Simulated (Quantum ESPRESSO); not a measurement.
# Na3TeBr (invented, antiperovskite type): band edges, effective masses and transport, part 3 of 6

How do electrons and holes move in Na3TeBr (invented, antiperovskite type)? Find the band edges, their curvature and the transport coefficients against doping.

Quantum ESPRESSO 7.5; DFT PBE, scalar-relativistic, plane waves, GBRV ultrasoft pseudopotentials.

So far, gap on the ground-state mesh (eV): step 2 (a first look on a coarse mesh) 2.03; step 3 (relaxing cell and atoms, occupations fixed, SCF threshold …) 2.41. The relaxed cell has a = 5.834 Å (conventional setting).

### 4. Ground state

The self-consistent density of the unstrained cell, on which its band runs build.

The input, scf.in:

```
 &control
    calculation='scf',
    prefix='x',
    outdir='./tmp',
    pseudo_dir='./pseudo',
    tprnfor=.true.,
    tstress=.true.,
 /
 &system
    ibrav=0,
    nat=5,
    ntyp=3,
    ecutwfc=45.0,
    ecutrho=270.0,
    occupations='fixed',
    nbnd=22,
 /
 &electrons
    conv_thr=1.0d-12,
    mixing_beta=0.7,
    electron_maxstep=100,
 /
ATOMIC_SPECIES
 Br     79.9040  Br.upf
 Te    127.6000  Te.upf
 Na     22.9898  Na.upf
CELL_PARAMETERS angstrom
     5.833507903    0.000000000    0.000000000
     0.000000000    5.833507903    0.000000000
     0.000000000    0.000000000    5.833507903
ATOMIC_POSITIONS crystal
 Br     0.000000000   0.000000000   0.000000000
 Te     0.500000000   0.500000000   0.500000000
 Na     0.500000000   0.500000000   0.000000000
 Na     0.500000000   0.000000000   0.500000000
 Na     0.000000000   0.500000000   0.500000000
K_POINTS automatic
 4 4 4 0 0 0
```

Launch:

```
> OMP_NUM_THREADS=1 mpirun -n 4 pw.x -nk 4 -in scf.in > scf.out
```

Output:

```text
[banner, memory and clock lines left out]
Program PWSCF v.7.5

     Message from routine setup:
     using ibrav=0 with symmetry is DISCOURAGED, use correct ibrav instead

     G-vector sticks info

     bravais-lattice index     =            0
     lattice parameter (alat)  =      11.0237  a.u.
     unit-cell volume          =    1339.6334 (a.u.)^3
     number of atoms/cell      =            5
     number of atomic types    =            3
     number of electrons       =        40.00
     number of Kohn-Sham states=           22
     kinetic-energy cutoff     =      45.0000  Ry
     charge density cutoff     =     270.0000  Ry
     scf convergence threshold =      1.0E-12
     mixing beta               =       0.7000
     number of iterations used =            8  plain     mixing
     Exchange-correlation=  SLA  PW   PBX  PBC
                           (   1   4   3   4   0   0   0)

     celldm(1)=  11.023732  celldm(2)=   0.000000  celldm(3)=   0.000000
     celldm(4)=   0.000000  celldm(5)=   0.000000  celldm(6)=   0.000000

     crystal axes: (cart. coord. in units of alat)
               a(1) = (   1.000000   0.000000   0.000000 )
               a(2) = (   0.000000   1.000000   0.000000 )
               a(3) = (   0.000000   0.000000   1.000000 )

     reciprocal axes: (cart. coord. in units 2 pi/alat)
               b(1) = (  1.000000  0.000000  0.000000 )
               b(2) = (  0.000000  1.000000  0.000000 )
               b(3) = (  0.000000  0.000000  1.000000 )

     PseudoPot. # 1 for Br read from file:
     ./pseudo/Br.upf
     Pseudo is Ultrasoft + core correction, Zval =  7.0
     Using radial grid of  879 points,  6 beta functions with:
                l(1) =   0
                l(2) =   0
                l(3) =   1
                l(4) =   1
                l(5) =   2
                l(6) =   2
     Q(r) pseudized with  8 coefficients,  rinner =    1.100   1.100   1.100
                                                       1.100   1.100

     PseudoPot. # 2 for Te read from file:
     ./pseudo/Te.upf
     Pseudo is Ultrasoft + core correction, Zval =  6.0
     Using radial grid of  891 points,  5 beta functions with:
                l(1) =   0
                l(2) =   0
                l(3) =   1
                l(4) =   1
                l(5) =   2
     Q(r) pseudized with  6 coefficients,  rinner =    1.800   1.800   1.800
                                                       1.800   1.800

     PseudoPot. # 3 for Na read from file:
     ./pseudo/Na.upf
     Pseudo is Ultrasoft, Zval =  9.0
     Using radial grid of  819 points,  5 beta functions with:
                l(1) =   0
                l(2) =   0
                l(3) =   1
                l(4) =   1
                l(5) =   2
     Q(r) pseudized with  8 coefficients,  rinner =    1.250   1.250   1.250
                                                       1.250   1.250

     atomic species   valence    mass     pseudopotential
     Br                7.00    79.90400     Br( 1.00)
     Te                6.00   127.60000     Te( 1.00)
     Na                9.00    22.98980     Na( 1.00)

     48 Sym. Ops., with inversion, found

   Cartesian axes

     site n.     atom                  positions (alat units)
         1        Br     tau(   1) = (   0.0000000   0.0000000   0.0000000  )
         2        Te     tau(   2) = (   0.5000000   0.5000000   0.5000000  )
         3        Na     tau(   3) = (   0.5000000   0.5000000   0.0000000  )
         4        Na     tau(   4) = (   0.5000000   0.0000000   0.5000000  )
         5        Na     tau(   5) = (   0.0000000   0.5000000   0.5000000  )

     number of k points=    10
                       cart. coord. in units 2pi/alat
        k(    1) = (   0.0000000   0.0000000   0.0000000), wk =   0.0312500
        k(    2) = (   0.0000000   0.0000000   0.2500000), wk =   0.1875000
        k(    3) = (   0.0000000   0.0000000  -0.5000000), wk =   0.0937500
        k(    4) = (   0.0000000   0.2500000   0.2500000), wk =   0.3750000
        k(    5) = (   0.0000000   0.2500000  -0.5000000), wk =   0.3750000
        k(    6) = (   0.0000000  -0.5000000  -0.5000000), wk =   0.0937500
        k(    7) = (   0.2500000   0.2500000   0.2500000), wk =   0.2500000
        k(    8) = (   0.2500000   0.2500000  -0.5000000), wk =   0.3750000
        k(    9) = (   0.2500000  -0.5000000  -0.5000000), wk =   0.1875000
        k(   10) = (  -0.5000000  -0.5000000  -0.5000000), wk =   0.0312500

     Dense  grid:   100377 G-vectors     FFT dimensions: (  60,  60,  60)

     Smooth grid:    54795 G-vectors     FFT dimensions: (  48,  48,  48)

     Initial potential from superposition of free atoms

     starting charge      39.9809, renormalised to      40.0000
     Starting wfcs are   23 randomized atomic wfcs

     per-process dynamical memory:    70.4 Mb

     Self-consistent Calculation

     iteration #  1     ecut=    45.00 Ry     beta= 0.70
     Davidson diagonalization with overlap
     ethr =  1.00E-02,  avg # of iterations =  3.2

     Threshold (ethr) on eigenvalues was too large:
     Diagonalizing with lowered threshold

     Davidson diagonalization with overlap
     ethr =  6.08E-04,  avg # of iterations =  1.8

     total energy              =    -359.66149723 Ry
     estimated scf accuracy    <       0.22943212 Ry

     iteration #  2     ecut=    45.00 Ry     beta= 0.70
     Davidson diagonalization with overlap
     ethr =  5.74E-04,  avg # of iterations =  2.6

     total energy              =    -359.72578246 Ry
     estimated scf accuracy    <       0.05733529 Ry

     iteration #  3     ecut=    45.00 Ry     beta= 0.70
     Davidson diagonalization with overlap
     ethr =  1.43E-04,  avg # of iterations =  3.9

     total energy              =    -359.73614533 Ry
     estimated scf accuracy    <       0.00119696 Ry

     iteration #  4     ecut=    45.00 Ry     beta= 0.70
     Davidson diagonalization with overlap
     ethr =  2.99E-06,  avg # of iterations =  6.1

     total energy              =    -359.73654580 Ry
     estimated scf accuracy    <       0.00054170 Ry

     iteration #  5     ecut=    45.00 Ry     beta= 0.70
     Davidson diagonalization with overlap
     ethr =  1.35E-06,  avg # of iterations =  2.0

     total energy              =    -359.73658419 Ry
     estimated scf accuracy    <       0.00007267 Ry

     iteration #  6     ecut=    45.00 Ry     beta= 0.70
     Davidson diagonalization with overlap
     ethr =  1.82E-07,  avg # of iterations =  2.6

     total energy              =    -359.73660473 Ry
     estimated scf accuracy    <       0.00000175 Ry

     iteration #  7     ecut=    45.00 Ry     beta= 0.70
     Davidson diagonalization with overlap
     ethr =  4.38E-09,  avg # of iterations =  4.0

     total energy              =    -359.73660572 Ry
     estimated scf accuracy    <       0.00000026 Ry

     iteration #  8     ecut=    45.00 Ry     beta= 0.70
     Davidson diagonalization with overlap
     ethr =  6.50E-10,  avg # of iterations =  2.5

     total energy              =    -359.73660572 Ry
     estimated scf accuracy    <       0.00000010 Ry

     iteration #  9     ecut=    45.00 Ry     beta= 0.70
     Davidson diagonalization with overlap
     ethr =  2.45E-10,  avg # of iterations =  2.2

     total energy              =    -359.73660574 Ry
     estimated scf accuracy    <          8.3E-09 Ry

     iteration # 10     ecut=    45.00 Ry     beta= 0.70
     Davidson diagonalization with overlap
     ethr =  2.09E-11,  avg # of iterations =  2.8

     total energy              =    -359.73660575 Ry
     estimated scf accuracy    <          1.4E-10 Ry

     iteration # 11     ecut=    45.00 Ry     beta= 0.70
     Davidson diagonalization with overlap
     ethr =  3.59E-13,  avg # of iterations =  5.3

     total energy              =    -359.73660575 Ry
     estimated scf accuracy    <          9.2E-11 Ry

     iteration # 12     ecut=    45.00 Ry     beta= 0.70
     Davidson diagonalization with overlap
     ethr =  2.30E-13,  avg # of iterations =  2.9

     total energy              =    -359.73660575 Ry
     estimated scf accuracy    <          2.4E-11 Ry

     iteration # 13     ecut=    45.00 Ry     beta= 0.70
     Davidson diagonalization with overlap
     ethr =  1.00E-13,  avg # of iterations =  2.0

     total energy              =    -359.73660575 Ry
     estimated scf accuracy    <          1.5E-12 Ry

     iteration # 14     ecut=    45.00 Ry     beta= 0.70
     Davidson diagonalization with overlap
     ethr =  1.00E-13,  avg # of iterations =  1.0

     End of self-consistent calculation

          k = 0.0000 0.0000 0.0000 (  6859 PWs)   bands (ev):

   -51.0629 -51.0625 -51.0625 -22.9987 -22.9987 -22.9987 -22.9971 -22.9971
   -22.9971 -22.9562 -22.9562 -22.9562 -12.3576  -8.7997  -0.7742  -0.7742
    -0.7742  -0.0487  -0.0487  -0.0487   2.3589   4.4170

          k = 0.0000 0.0000 0.2500 (  6808 PWs)   bands (ev):

   -51.0629 -51.0625 -51.0625 -22.9985 -22.9984 -22.9984 -22.9972 -22.9972
   -22.9971 -22.9568 -22.9563 -22.9563 -12.3557  -8.7776  -0.8618  -0.6916
    -0.6916  -0.4529  -0.1323  -0.1323   3.0444   4.8410

          k = 0.0000 0.0000-0.5000 (  6848 PWs)   bands (ev):

   -51.0628 -51.0626 -51.0625 -22.9983 -22.9979 -22.9979 -22.9976 -22.9976
   -22.9971 -22.9574 -22.9565 -22.9565 -12.3538  -8.7552  -0.8916  -0.8136
    -0.5674  -0.5674  -0.2582  -0.2582   4.0349   4.6200

          k = 0.0000 0.2500 0.2500 (  6823 PWs)   bands (ev):

   -51.0628 -51.0626 -51.0625 -22.9995 -22.9982 -22.9979 -22.9976 -22.9973
   -22.9959 -22.9601 -22.9565 -22.9536 -12.3540  -8.7547  -1.0241  -0.7898
    -0.6318  -0.5040  -0.1748  -0.1309   3.4648   4.7402

          k = 0.0000 0.2500-0.5000 (  6838 PWs)   bands (ev):

   -51.0628 -51.0626 -51.0625 -23.0000 -22.9978 -22.9977 -22.9977 -22.9976
   -22.9953 -22.9617 -22.9566 -22.9526 -12.3523  -8.7313  -1.1147  -1.0465
    -0.5537  -0.3367  -0.2360  -0.2204   4.2038   4.2039

          k = 0.0000-0.5000-0.5000 (  6872 PWs)   bands (ev):

   -51.0626 -51.0626 -51.0626 -23.0009 -22.9977 -22.9977 -22.9976 -22.9976
   -22.9944 -22.9638 -22.9567 -22.9509 -12.3508  -8.7071  -1.2518  -1.2518
    -0.5398  -0.2132  -0.1852  -0.1852   3.8239   4.2221

          k = 0.2500 0.2500 0.2500 (  6809 PWs)   bands (ev):

   -51.0628 -51.0626 -51.0626 -22.9997 -22.9992 -22.9992 -22.9962 -22.9962
   -22.9957 -22.9634 -22.9537 -22.9537 -12.3525  -8.7314  -0.9142  -0.9049
    -0.9049  -0.3058  -0.2641  -0.2641   3.9114   5.2401

          k = 0.2500 0.2500-0.5000 (  6834 PWs)   bands (ev):

   -51.0627 -51.0626 -51.0626 -23.0001 -22.9998 -22.9993 -22.9961 -22.9955
   -22.9952 -22.9654 -22.9537 -22.9522 -12.3509  -8.7078  -1.0949  -1.0340
    -0.6611  -0.5227  -0.3071  -0.1975   4.3603   4.7512

          k = 0.2500-0.5000-0.5000 (  6832 PWs)   bands (ev):

   -51.0626 -51.0626 -51.0626 -23.0009 -22.9999 -22.9999 -22.9954 -22.9954
   -22.9944 -22.9677 -22.9531 -22.9509 -12.3495  -8.6838  -1.1118  -1.1118
    -0.6503  -0.5052  -0.3582  -0.3582   4.3026   5.0642

          k =-0.5000-0.5000-0.5000 (  6776 PWs)   bands (ev):

   -51.0626 -51.0626 -51.0626 -23.0009 -23.0009 -23.0009 -22.9944 -22.9944
   -22.9944 -22.9703 -22.9509 -22.9509 -12.3482  -8.6601  -0.7526  -0.7526
    -0.7526  -0.7510  -0.7510  -0.7510   4.9669   4.9669

     highest occupied, lowest unoccupied level (ev):    -0.0487    2.3589

!    total energy              =    -359.73660575 Ry
     estimated scf accuracy    <          1.2E-13 Ry

     The total energy is the sum of the following terms:
     one-electron contribution =    -286.64486419 Ry
     hartree contribution      =     149.64760475 Ry
     xc contribution           =     -83.73226363 Ry
     ewald contribution        =    -139.00708268 Ry

     convergence has been achieved in  14 iterations

     Forces acting on atoms (cartesian axes, Ry/au):

     atom    1 type  1   force =     0.00000000    0.00000000    0.00000000
     atom    2 type  2   force =     0.00000000    0.00000000    0.00000000
     atom    3 type  3   force =     0.00000000    0.00000000    0.00000000
     atom    4 type  3   force =     0.00000000    0.00000000    0.00000000
     atom    5 type  3   force =     0.00000000    0.00000000    0.00000000

     Total force =     0.000000     Total SCF correction =     0.000000

     Computing stress (Cartesian axis) and pressure

          total   stress  (Ry/bohr**3)                   (kbar)     P=       -0.25
  -0.00000169   0.00000000   0.00000000           -0.25        0.00        0.00
   0.00000000  -0.00000169   0.00000000            0.00       -0.25        0.00
   0.00000000   0.00000000  -0.00000169            0.00        0.00       -0.25

     XML data file, charge density, pseudopotentials, collected wavefunctions
```

Wall time 31 s (4 MPI ranks of Arm Neoverse N1, shared host); peak memory 0.19 GiB; 2.1 min of CPU time.

At this level the gap is 2.41 eV on the k-mesh of the self-consistent run, which can miss the band edges.

(Continued in part 4 of 6.)

[Launcher and loader lines and one remark on files are left out of these logs.]

[Logs are printed without paths, hosts, clocks, repeated set-up lines and the standing remarks that a program may print on its own settings, such as how far it seeks lower states.]

[Hosts, paths, dates, database ids (printed as entryN), source tags and the programs' standing remarks are cut or masked in the printed files.]
